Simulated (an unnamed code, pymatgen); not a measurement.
**An unknown phase: cell and symmetry from its lines**

A single-phase powder gives the lines below with neutrons of λ = 2.52 Å. Its formula is TiGeBi. Its calculated density is 9.33 g/cm³.

The pattern is calculated, not measured: kinematic powder neutron diffraction, constant wavelength, bound coherent scattering lengths of natural elements, Lorentz factor 1/(sin² θ cos θ), nuclear scattering alone (pymatgen; isotropic B of 0.74 Å² (Bi), 1.21 Å² (Ge) and 1.35 Å² (Ti)). Listed are all lines between 10° and 120°.

```csv
2θ (°),d (Å),I
17.539,8.2646,4.0
35.506,4.1323,41.5
43.133,3.4278,74.1
53.821,2.7839,37.2
54.435,2.7549,30.0
56.460,2.6638,2.2
59.600,2.5353,100.0
68.496,2.2389,7.9
69.030,2.2237,3.4
75.154,2.0662,1.2
82.291,1.9150,0.6
83.971,1.8836,25.8
86.644,1.8365,0.7
88.139,1.8116,0.5
94.641,1.7139,33.7
99.332,1.6529,10.9
99.509,1.6508,43.2
101.027,1.6326,95.8
107.738,1.5600,32.0
108.261,1.5549,50.1
112.699,1.5136,1.7
```

Q: What are the crystal system, the lattice parameters and the possible space groups?

A cell with tetragonal axes accounts for every line: 1/d² = (h² + k²)/a² + l²/c². Least squares over the listed lines gives 1/a² = 0.070466 and 1/c² = 0.014640 Å⁻².

| 2θ (°) | 1/d² obs | hkl | 1/d² calc |
| --- | --- | --- | --- |
| 17.539 | 0.01464 | 001 | 0.01464 |
| 35.506 | 0.05856 | 002 | 0.05856 |
| 43.133 | 0.08511 | 101 | 0.08511 |
| 53.821 | 0.12903 | 102 | 0.12903 |
| 54.435 | 0.13176 | 003 | 0.13176 |
| 56.460 | 0.14093 | 110 | 0.14093 |
| 59.600 | 0.15557 | 111 | 0.15557 |
| 68.496 | 0.19949 | 112 | 0.19949 |
| 69.030 | 0.20223 | 103 | 0.20223 |
| 75.154 | 0.23425 | 004 | 0.23425 |
| 82.291 | 0.27269 | 113 | 0.27270 |
| 83.971 | 0.28186 | 200 | 0.28186 |
| 86.644 | 0.29650 | 201 | 0.29650 |
| 88.139 | 0.30471 | 104 | 0.30471 |
| 94.641 | 0.34042 | 202 | 0.34042 |
| 99.332 | 0.36601 | 005 | 0.36601 |
| 99.509 | 0.36697 | 211 | 0.36697 |
| 101.027 | 0.37518 | 114 | 0.37518 |
| 107.738 | 0.41089 | 212 | 0.41089 |
| 108.261 | 0.41363 | 203 | 0.41363 |
| 112.699 | 0.43647 | 105 | 0.43648 |

Cell: a = 3.7671 Å, c = 8.2646 Å; volume 117.3 Å³.

In the true structure no condition holds for general hkl: the lattice is primitive. Further conditions: hk0: h+k=2n (conditions on zones mark glide planes, those on rows screw axes). Absences alone leave P4/n and P4/nmm; intensities must choose among them.

Z = ρV/(1.6605 M) = 9.33 × 117.3/(1.6605 × 329.49) = 2.00, so Z = 2.

Structure used (TiGeBi, P4/nmm (no. 129, origin choice 1)):

```
site  atom    x    y       z
  2c    Bi    0  1/2  0.3768
  2a    Ge  1/2  1/2       0
  2c    Ti    0  1/2  0.7612
```

A made-up structure: cell and coordinates come from a PBEsol relaxation of a made-up starting structure.

What the underlying runs cost (TiGeBi), all on 4 threads of Arm Neoverse N1, shared host:

| program | run | level | atoms | k-mesh | cutoff | wall time |
| --- | --- | --- | --- | --- | --- | --- |
| pymatgen | neutron powder pattern | – | – | – | – | 2 s |
| unnamed code | cell relaxation | PBEsol | 6 | 7×7×3 | 420 eV | 20 s |

[Logs are printed without paths, hosts, clocks, repeated set-up lines and the standing remarks that a program may print on its own settings, such as how far it seeks lower states.]

[A formula made up here can match a known compound.]
